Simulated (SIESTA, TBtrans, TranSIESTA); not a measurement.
# Au chain with one bond drawn out by 2.0 Å: electron transport, part 2 of 4

Aim: the current through Au chain with one bond drawn out by 2.0 Å as the bias grows, with the potential solved under bias. The current runs along the third cell vector; the first and last atoms are layers of the leads.

SIESTA 5.4.2, TranSIESTA 5.4.2 and TBtrans 5.4.2; PBE, numerical atomic orbitals (DZP), PseudoDojo norm-conserving files converted to PSML; Green functions with half-infinite leads (the session's first sound run).

So far. Step 2 (One principal layer of the lead): SIESTA lists orbital radii in bohr. The longest on the lead's atoms, 6.13 bohr, is 3.24 Å, so two such orbitals overlap up to 6.49 Å; the nearest atoms of layers two apart are 10.40 Å apart. The projectors of the pseudopotentials let the Hamiltonian reach a little farther than the overlap. Step 3 (Self-consistent junction, 0 V, case first run): The open region is not held to a fixed charge; it ends 0.012 electron over neutrality, which is small.

### 4. T(E) at 0 V, case first run

This step: PBE, numerical atomic orbitals (DZP), PseudoDojo norm-conserving files converted to PSML; open system by non-equilibrium Green functions (TBtrans 5.4.2).

T(E) comes from the Green function of the saved Hamiltonian with both leads attached, energy by energy.

File TBT.fdf:

```
TS.Voltage 0 eV
%block TBT.k
  1 0 0 0.0
  0 1 0 0.0
  0 0 1 0.0
%endblock TBT.k
%block TBT.Contour.line
  from -2.0125 eV to 2.0125 eV
  delta 0.025 eV
  method mid-rule
%endblock TBT.Contour.line
TBT.T.Bulk true
TBT.DOS.Gf true
TBT.T.Eig 3
TBT.Elecs.Eta 0.0001 eV
TBT.DOS.A true
TBT.Current.Orb true
%include DEV.fdf
```

The run is started by

```bash
$ OMP_NUM_THREADS=1 mpirun -n 4 tbtrans TBT.fdf > main.tbt0.out
```

The log of the run:

```text
[set-up: chosen lines alone; mixer, timer, moment and ruler lines and repeats of a warning are left out throughout]
                           *  WELCOME TO TBtrans  *
reinit: Reading from file TBT.fdf
reinit: System Label: DEV
tbt: Number of transport k-points = 1
tbt: Electronic temperature (reference)             =  300.0000 K
tbt: No applied bias
tbt:           >> Electrodes <<
tbt: >> Left
tbt:   Chemical shift                               =    0.000000 eV
tbt:   Electronic temperature                       =  300.000000 K
tbt:   Electrode self-energy imaginary Eta          =  0.1000E-03 eV
tbt: >> Right
tbt:   Chemical shift                               =    0.000000 eV
tbt:   Electronic temperature                       =  300.000000 K
tbt:   Electrode self-energy imaginary Eta          =  0.1000E-03 eV
ts:              >> TBtrans contour <<
 Left principal cell is perfect!
 Right principal cell is perfect!
Region (4): [A]-device
  [ 4 -- 7 ]
  [ 1 -- 3 ]
  [ 4 -- 5 ]
  [ 8 -- 10 ]
  [ 6 -- 7 ]
Region (4): [TRI] device region
tbt: [memory] sum of electrode and sparse: 586.750 kB
tbt: Estimated file size of DEV.TBT.nc: 2.156 MB
[...]
Currents (ensure entire Fermi function window):
Left -> Right, V [V] / I [A]:  0.00000     V /  0.00000     A
Left -> Right, V [V] / P [W]:  0.00000     V /  0.00000     W
```

Wall time 1.6 s (4 MPI ranks of Arm Neoverse V1, shared host); peak memory 0.18 GiB.

This step gave:

```yaml
transmission_at_the_fermi_level: 0.1108
open_channels_of_the_lead: 0.9996
conductance: 0.1153 G₀
thermopower: 16.56 μV/K
```

One spin. Transmission against energy, zero at the Fermi level:

energy (eV), transmission and a bar:
```
   -2.000      0.007 
   -1.900      0.007 
   -1.800      0.007 
   -1.700      0.007 
   -1.600      0.007 
   -1.500      0.007 
   -1.400      0.006 
   -1.300      0.006 
   -1.200      0.005 
   -1.100      0.004 
   -1.000      0.006 
   -0.900      0.011 
   -0.800      0.020 #
   -0.700      0.037 ##
   -0.600      0.066 ####
   -0.500      0.099 #####
   -0.400      0.124 #######
   -0.300      0.139 ########
   -0.200      0.154 #########
   -0.125      0.528 ##############################
   -0.100      0.133 #######
    0.000      0.111 ######
    0.100      0.106 ######
    0.200      0.104 ######
    0.300      0.103 ######
    0.400      0.103 ######
    0.500      0.103 ######
    0.600      0.103 ######
    0.700      0.104 ######
    0.800      0.104 ######
    0.900      0.106 ######
    1.000      0.107 ######
    1.100      0.108 ######
    1.200      0.110 ######
    1.300      0.112 ######
    1.400      0.114 ######
    1.500      0.117 ######
    1.600      0.120 #######
    1.700      0.123 #######
    1.800      0.126 #######
    1.900      0.129 #######
    2.000      0.133 #######
```

Mulliken DOS an atom, one spin over height of the atomic layer and energy from the Fermi level.

Ten even steps from '0' (0.0 states/eV) to '9' (9.6 states/eV), each cell a mean:
```
0000
0000
0000
0000
0000
0000
0000
0000
0000
0000
0000
3113
2112
1111
1111
2992
2332
0110
0110
0110
0110
1111
```
Columns: height of the atomic layer (Å) from 9.1 to 18.9 (not evenly spaced); rows upwards: energy from the Fermi level (eV) from -2 to 2.

One spin. Table of open channels of the lead by energy, zero at the Fermi level:

| energy (eV) | open channels of the lead |
| --- | --- |
| -2.000 | 3.00 |
| -1.800 | 3.00 |
| -1.600 | 3.00 |
| -1.400 | 3.00 |
| -1.200 | 3.00 |
| -1.000 | 5.99 |
| -0.800 | 5.99 |
| -0.600 | 4.00 |
| -0.400 | 4.00 |
| -0.200 | 4.00 |
| 0.000 | 1.000 |
| 0.200 | 1.000 |
| 0.400 | 1.000 |
| 0.600 | 1.000 |
| 0.800 | 1.000 |
| 1.000 | 1.000 |
| 1.200 | 1.000 |
| 1.400 | 1.000 |
| 1.600 | 1.000 |
| 1.800 | 1.000 |
| 2.000 | 1.000 |

Table of eigenchannel transmission by energy, zero at the Fermi level:

| energy (eV) | channel 1 | channel 2 | channel 3 |
| --- | --- | --- | --- |
| -2.000 | 0.00699 | 2.3e-5 | 2.3e-5 |
| -1.900 | 0.00716 | 2.4e-5 | 2.4e-5 |
| -1.800 | 0.00723 | 2.1e-5 | 2.1e-5 |
| -1.700 | 0.00719 | 1.5e-5 | 1.5e-5 |
| -1.600 | 0.00702 | 7.6e-6 | 7.6e-6 |
| -1.500 | 0.00672 | 2.0e-6 | 2.0e-6 |
| -1.400 | 0.00627 | 8.0e-10 | 8.0e-10 |
| -1.300 | 0.00568 | 2.0e-6 | 2.0e-6 |
| -1.200 | 0.00492 | 7.4e-6 | 7.4e-6 |
| -1.100 | 0.00400 | 1.5e-5 | 1.5e-5 |
| -1.000 | 0.00538 | 3.5e-4 | 2.6e-5 |
| -0.900 | 0.00976 | 0.00158 | 3.8e-5 |
| -0.800 | 0.0177 | 0.00250 | 5.3e-5 |
| -0.700 | 0.0344 | 0.00266 | 7.2e-5 |
| -0.600 | 0.0634 | 0.00221 | 9.7e-5 |
| -0.500 | 0.0969 | 0.00169 | 1.3e-4 |
| -0.400 | 0.122 | 0.00134 | 1.8e-4 |
| -0.300 | 0.137 | 0.00123 | 2.6e-4 |
| -0.200 | 0.152 | 0.00160 | 4.0e-4 |
| -0.100 | 0.132 | 7.0e-4 | 7.0e-4 |
| 0.000 | 0.111 | 8.3e-10 | 8.3e-10 |
| 0.100 | 0.106 | 4.5e-12 | 4.5e-12 |
| 0.200 | 0.104 | 5.3e-13 | 5.3e-13 |
| 0.300 | 0.103 | 1.3e-13 | 1.3e-13 |
| 0.400 | 0.103 | 4.4e-14 | 4.4e-14 |
| 0.500 | 0.103 | 1.9e-14 | 1.9e-14 |
| 0.600 | 0.103 | 9.2e-15 | 9.2e-15 |
| 0.700 | 0.104 | 5.0e-15 | 5.0e-15 |
| 0.800 | 0.104 | 3.0e-15 | 3.0e-15 |
| 0.900 | 0.106 | 1.9e-15 | 1.9e-15 |
| 1.000 | 0.107 | 1.3e-15 | 1.3e-15 |
| 1.100 | 0.108 | 9.4e-16 | 9.4e-16 |
| 1.200 | 0.110 | 7.1e-16 | 7.1e-16 |
| 1.300 | 0.112 | 5.5e-16 | 5.5e-16 |
| 1.400 | 0.114 | 4.5e-16 | 4.4e-16 |
| 1.500 | 0.117 | 3.7e-16 | 3.7e-16 |
| 1.600 | 0.120 | 3.2e-16 | 3.2e-16 |
| 1.700 | 0.123 | 3.8e-16 | 2.8e-16 |
| 1.800 | 0.126 | 4.1e-16 | 2.6e-16 |
| 1.900 | 0.129 | 3.6e-16 | 2.4e-16 |
| 2.000 | 0.133 | 4.2e-16 | 2.3e-16 |

The conductance is 0.115 G0. The thermopower is positive, since T(E) falls through the Fermi level. By hand: With G0 = 2e²/h = 77.48 µS, G = 0.115 × 77.48 µS = 8.94 µS, a resistance of 112 kΩ.

### 5. Self-consistent junction under bias, bias 0.25 V

This step: PBE, numerical atomic orbitals (DZP), PseudoDojo norm-conserving files converted to PSML; open system by non-equilibrium Green functions (TranSIESTA 5.4.2).

The lower lead's level is set to +0.125 eV and the upper one's to -0.125 eV. The run starts from the density of the voltage before, since a large jump in bias often fails to converge.

File DEV.fdf:

```
SystemLabel DEV
NumberOfAtoms 10
NumberOfSpecies 1
%block ChemicalSpeciesLabel
  1 79 Au
%endblock ChemicalSpeciesLabel
LatticeConstant 1.0 Ang
%block LatticeVectors
  9.000000 0.000000 0.000000
  0.000000 9.000000 0.000000
  0.000000 0.000000 28.000000
%endblock LatticeVectors
AtomicCoordinatesFormat Ang
%block AtomicCoordinatesAndAtomicSpecies
  4.500000 4.500000 1.300000 1
  4.500000 4.500000 3.900000 1
  4.500000 4.500000 6.500000 1
  4.500000 4.500000 9.100000 1
  4.500000 4.500000 11.700000 1
  4.500000 4.500000 16.300000 1
  4.500000 4.500000 18.900000 1
  4.500000 4.500000 21.500000 1
  4.500000 4.500000 24.100000 1
  4.500000 4.500000 26.700000 1
%endblock AtomicCoordinatesAndAtomicSpecies
XC.Functional GGA
XC.Authors PBE
PAO.BasisSize DZP
PAO.EnergyShift 0.01 Ry
PAO.SplitNorm 0.15
Mesh.Cutoff 300 Ry
ElectronicTemperature 300 K
Spin non-polarized
MaxSCFIterations 120
SCF.MustConverge true
SCF.DM.Tolerance 0.002
SCF.H.Tolerance 0.03 eV
TS.SCF.DM.Tolerance 0.0001
TS.SCF.H.Tolerance 3.675e-04 Ry
SCF.Mixer.Method Pulay
SCF.Mixer.Weight 0.1
SCF.Mixer.History 4
WriteMullikenPop 1
%block kgrid.MonkhorstPack
  1 0 0 0.0
  0 1 0 0.0
  0 0 6 0.0
%endblock kgrid.MonkhorstPack
%block TS.Elecs
  Left
  Right
%endblock TS.Elecs
%block TS.Elec.Left
  HS ELEC.TSHS
  chemical-potential Left
  semi-inf-direction -A3
  electrode-position 1
  bulk true
  Eta 0.0001 eV
  Out-of-core true
  tbt.Out-of-core false
%endblock TS.Elec.Left
%block TS.Elec.Right
  HS ELEC.TSHS
  chemical-potential Right
  semi-inf-direction +A3
  electrode-position end -1
  bulk true
  Eta 0.0001 eV
  Out-of-core true
  tbt.Out-of-core false
%endblock TS.Elec.Right
%block TS.ChemPots
  Left
  Right
%endblock TS.ChemPots
%block TS.ChemPot.Left
  mu V/2
  contour.eq
    begin
      C-Left
      T-Left
    end
%endblock TS.ChemPot.Left
%block TS.Contour.C-Left
  part circle
  from -130.0 eV + V/2 to -10 kT + V/2
  points 40
  method g-legendre
%endblock TS.Contour.C-Left
%block TS.Contour.T-Left
  part tail
  from prev to inf
  points 10
  method g-fermi
%endblock TS.Contour.T-Left
%block TS.ChemPot.Right
  mu -V/2
  contour.eq
    begin
      C-Right
      T-Right
    end
%endblock TS.ChemPot.Right
%block TS.Contour.C-Right
  part circle
  from -130.0 eV - V/2 to -10 kT - V/2
  points 40
  method g-legendre
%endblock TS.Contour.C-Right
%block TS.Contour.T-Right
  part tail
  from prev to inf
  points 10
  method g-fermi
%endblock TS.Contour.T-Right
TS.Elecs.Neglect.Principal true
TS.Contours.Eq.Pole 2.5 eV
%block TS.Contours.nEq
  neq
%endblock TS.Contours.nEq
%block TS.Contour.nEq.neq
  part line
  from -|V|/2 - 5 kT to |V|/2 + 5 kT
  delta 0.02 eV
  method mid-rule
%endblock TS.Contour.nEq.neq
SaveElectrostaticPotential true
DM.UseSaveDM true
SolutionMethod transiesta
TS.Voltage 0.25 eV
TS.SCF.dQ.Converge false
TS.Contours.nEq.Eta 0.005 eV
```

The run is started by

```bash
$ OMP_NUM_THREADS=1 mpirun -n 4 siesta DEV.fdf > main.scf0.25.out
```

The log of the run:

```text
[set-up: chosen lines alone; mixer, timer, moment and ruler lines and repeats of a warning are left out throughout]
                           *  WELCOME TO SIESTA  *
reinit: Reading from file DEV.fdf
reinit: System Label: DEV
Semicore shell(s) with  8 electrons included in the valence for Au
# WARNING: This information might be incomplete!
siesta: System type = chain
initatomlists: Number of atoms, orbitals, and projectors:     10   190   250
redata: Spin configuration                          = none
redata: Mesh Cutoff                                 =   300.0000 Ry
redata: Max. number of SCF Iter                     =      120
Total number of electrons:   190.000000
siesta: k-grid: Number of k-points = 4
ts: Voltage                                         =    0.2500 Volts
ts: Electronic temperature                          =  300.000000 K
ts: Solution method                                 =    BTD
ts:           >> Electrodes <<
ts: >> Left
ts:   Semi-infinite direction for electrode         = negative wrt. E3
ts:   Chemical shift                                =    0.125000 eV
ts:   Electronic temperature                        =  300.000000 K
ts:   Bulk H, S in electrode region                 =    T
ts: >> Right
ts:   Semi-infinite direction for electrode         = positive wrt. E3
ts:   Chemical shift                                =   -0.125000 eV
ts:   Electronic temperature                        =  300.000000 K
ts:   Bulk H, S in electrode region                 =    T
ts:            >> Residual contour <<
ts:    Number of poles                              =   16
ts:    Number of poles                              =   16
ts:          >> Equilibrium contour <<
ts:         >> non-Equilibrium contour <<
 Left principal cell is perfect!
 Right principal cell is perfect!
Attempting to read DM, EDM from TSDE file... Succeeded...
                     *  WELCOME TO TRANSIESTA  *
InitMesh: MESH = 96 x 96 x 300 = 2764800
InitMesh: Mesh cutoff (required, used) =   300.000   314.456 Ry
[...]
transiesta: Charge distribution, target =    190.00000
Total charge                  [Q]  :    190.01199
Device                        [D]  :     75.59546
Left                          [E1] :    56.57843
Left                 / device [C1] :     0.40322
Right                         [E2] :    56.57846
Right                / device [C2] :     0.40321
Other                         [O]  :      0.45322
Excess charge                [dQ]  :  1.19893E-02
ts-q:         D        E1        C1        E2        C2         dQ
ts-q:    75.488    56.578     0.413    56.578     0.399 -0.897E-01
[...]
iscf     Eharris(eV)        E_KS(eV)     FreeEng(eV)     dDmax    Ef(eV) dHmax(eV)
ts-scf:    1   -47680.876832   -47681.896012   -47681.896012  0.154973 -5.251107  2.396906
ts-q:    75.718    56.578     0.407    56.578     0.410  0.145E+00
ts-scf:    2   -47684.250072   -47683.331809   -47683.331809  0.205626 -5.251107  1.878131
ts-q:    75.614    56.578     0.408    56.578     0.402  0.341E-01
ts-scf:    3   -47682.109905   -47682.749587   -47682.749587  0.084598 -5.251107  0.614121
ts-q:    75.611    56.578     0.408    56.578     0.400  0.293E-01
ts-scf:    4   -47682.681809   -47682.720230   -47682.720230  0.011068 -5.251107  0.199683
ts-q:    75.581    56.578     0.407    56.578     0.400 -0.207E-02
ts-scf:    5   -47682.365628   -47682.547265   -47682.547265  0.013442 -5.251107  0.139267
ts-q:    75.600    56.578     0.407    56.578     0.401  0.183E-01
ts-scf:    6   -47682.782101   -47682.663454   -47682.663454  0.014361 -5.251107  0.107298
ts-q:    75.593    56.578     0.407    56.578     0.401  0.107E-01
ts-scf:    7   -47682.580267   -47682.622728   -47682.622728  0.003363 -5.251107  0.013758
ts-q:    75.593    56.578     0.407    56.578     0.401  0.110E-01
ts-scf:    8   -47682.629373   -47682.626012   -47682.626012  0.001542 -5.251107  0.009494
ts-q:    75.594    56.578     0.407    56.578     0.401  0.117E-01
ts-scf:    9   -47682.637726   -47682.631796   -47682.631796  0.001268 -5.251107  0.006145
ts-q:    75.593    56.578     0.406    56.578     0.401  0.113E-01
ts-scf:   10   -47682.627457   -47682.629658   -47682.629658  0.000622 -5.251107  0.004766
ts-q:    75.593    56.578     0.406    56.578     0.401  0.114E-01
ts-scf:   11   -47682.631087   -47682.630362   -47682.630362  0.000188 -5.251107  0.001716
ts-q:    75.593    56.578     0.406    56.578     0.401  0.114E-01
ts-scf:   12   -47682.629690   -47682.630032   -47682.630032  0.000245 -5.251107  0.000493
ts-q:    75.593    56.578     0.406    56.578     0.401  0.114E-01
ts-scf:   13   -47682.630150   -47682.630089   -47682.630089  0.000129 -5.251107  0.000377
ts-q:    75.593    56.578     0.406    56.578     0.401  0.114E-01
ts-scf:   14   -47682.629737   -47682.629916   -47682.629916  0.000188 -5.251107  0.000276
ts-q:    75.593    56.578     0.406    56.578     0.401  0.114E-01
ts-scf:   15   -47682.629946   -47682.629931   -47682.629931  0.000024 -5.251107  0.000202
SCF Convergence by DM+H criterion
max |DM_out - DM_in|         :     0.0000237831
max |H_out - H_in|      (eV) :     0.0002023005
     Q(TS) - Q(dev)          :     0.0113710122
SCF cycle converged after 15 iterations
[...]
siesta: E_KS(eV) =           -40287.6152
[...]
Max    0.667371    constrained
[...]
Max    0.667371    constrained
[...]
transiesta: Charge distribution, target =    190.00000
Total charge                  [Q]  :    190.01137
Device                        [D]  :     75.59337
Left                          [E1] :    56.57843
Left                 / device [C1] :     0.40641
Right                         [E2] :    56.57846
Right                / device [C2] :     0.40148
Other                         [O]  :      0.45322
Excess charge                [dQ]  :  1.13710E-02
[...]
siesta: Final energy (eV):
siesta:  Band Struct. =   -6436.893977
siesta:       Kinetic =   11663.410448
siesta:       Hartree =   28396.569087
siesta:         Edftu =       0.000000
siesta:       Eso     =       0.000000
siesta:    Ext. field =       0.000000
siesta:         Exch. =   -6687.149473
siesta:         Corr. =    -401.119326
siesta:     Bulk bias =       0.000000
siesta:   Exch.-corr. =   -7088.268799
siesta:  Ion-electron =  -69808.682348
siesta:       Ion-ion =   -3450.643632
siesta:       Ekinion =       0.000000
siesta: D3 dispersion =       0.000000
siesta:         Total =  -40287.615244
ts:         E-dN  =       1.052540
ts:     Band Stru =   -2566.735630
ts:       Kinetic =    4672.811086
ts:      Ion-elec =  -70213.097673
ts:         Total =  -47682.629931
siesta:         Fermi =      -5.251107
siesta: Atomic forces (eV/Ang):
siesta:      1    0.000000    0.000000   -0.184630
siesta:      2    0.000000   -0.000000    0.163247
siesta:      3   -0.000000    0.000000   -0.048206
siesta:      4    0.000000   -0.000000    0.487513
siesta:      5    0.000000    0.000000   -0.661618
siesta:      6   -0.000000    0.000000    0.667371
siesta:      7   -0.000000    0.000000   -0.536742
siesta:      8    0.000000   -0.000000    0.133105
siesta:      9    0.000000   -0.000000   -0.147708
siesta:     10   -0.000000   -0.000000    0.060516
siesta: ----------------------------------------
siesta:    Tot    0.000000    0.000000   -0.067152
[...]
WARNING: BASIS_ENTHALPY and BASIS_HARRIS_ENTHALPY files are deprecated. They will be removed in future releases.
[...]
Mulliken Atomic Populations:
Atom #   charge [q] valence [e]  Species
     1    -0.002623   19.002623  Au
     2     0.004947   18.995053  Au
     3    -0.010568   19.010568  Au
     4    -0.049661   19.049661  Au
     5     0.037311   18.962689  Au
     6     0.065460   18.934540  Au
     7    -0.050429   19.050429  Au
     8    -0.008154   19.008154  Au
     9     0.004974   18.995026  Au
    10    -0.002630   19.002630  Au
--------------------
 Total    -0.011371
[...]
dhscf: Vacuum level (max, mean) =    0.226144   -0.005541 eV
[...]
Job completed
Job completed
```

Wall time 11 s (4 MPI ranks); peak memory 0.95 GiB.

This step gave:

```yaml
excess_charge_of_the_open_region: 0.0114 e
```

Electrostatic, mean over the points within 1.5 Å of the atoms' projections. Table of potential energy less that at 0 V, bias 0.25 V by z:

| z (Å) | potential energy less that at 0 V, bias 0.25 V (eV) |
| --- | --- |
| 0 | 0.125 |
| 1 | 0.122 |
| 2 | 0.119 |
| 3 | 0.116 |
| 4 | 0.114 |
| 5 | 0.113 |
| 6 | 0.114 |
| 7 | 0.120 |
| 8 | 0.112 |
| 9 | 0.0833 |
| 10 | 0.0958 |
| 11 | 0.116 |
| 12 | 0.125 |
| 13 | 0.0761 |
| 14 | -0.00342 |
| 15 | -0.0819 |
| 16 | -0.126 |
| 17 | -0.119 |
| 18 | -0.106 |
| 19 | -0.101 |
| 20 | -0.115 |
| 21 | -0.118 |
| 22 | -0.114 |
| 23 | -0.113 |
| 24 | -0.114 |
| 25 | -0.117 |
| 26 | -0.120 |
| 27 | -0.123 |

The open region is not held to a fixed charge; it ends 0.011 electron over neutrality, which is small.

(Part 2 of 4 ends here.)

[Logs are printed without paths, hosts, clocks, repeated set-up lines and the standing remarks that a program may print on its own settings, such as how far it seeks lower states.]

[Hosts, paths, dates, database ids (printed as entryN), source tags and the programs' standing remarks are cut or masked in the printed files.]

[The hand estimate by Mott's formula is printed only where it lies within 25 % of the full integral.]
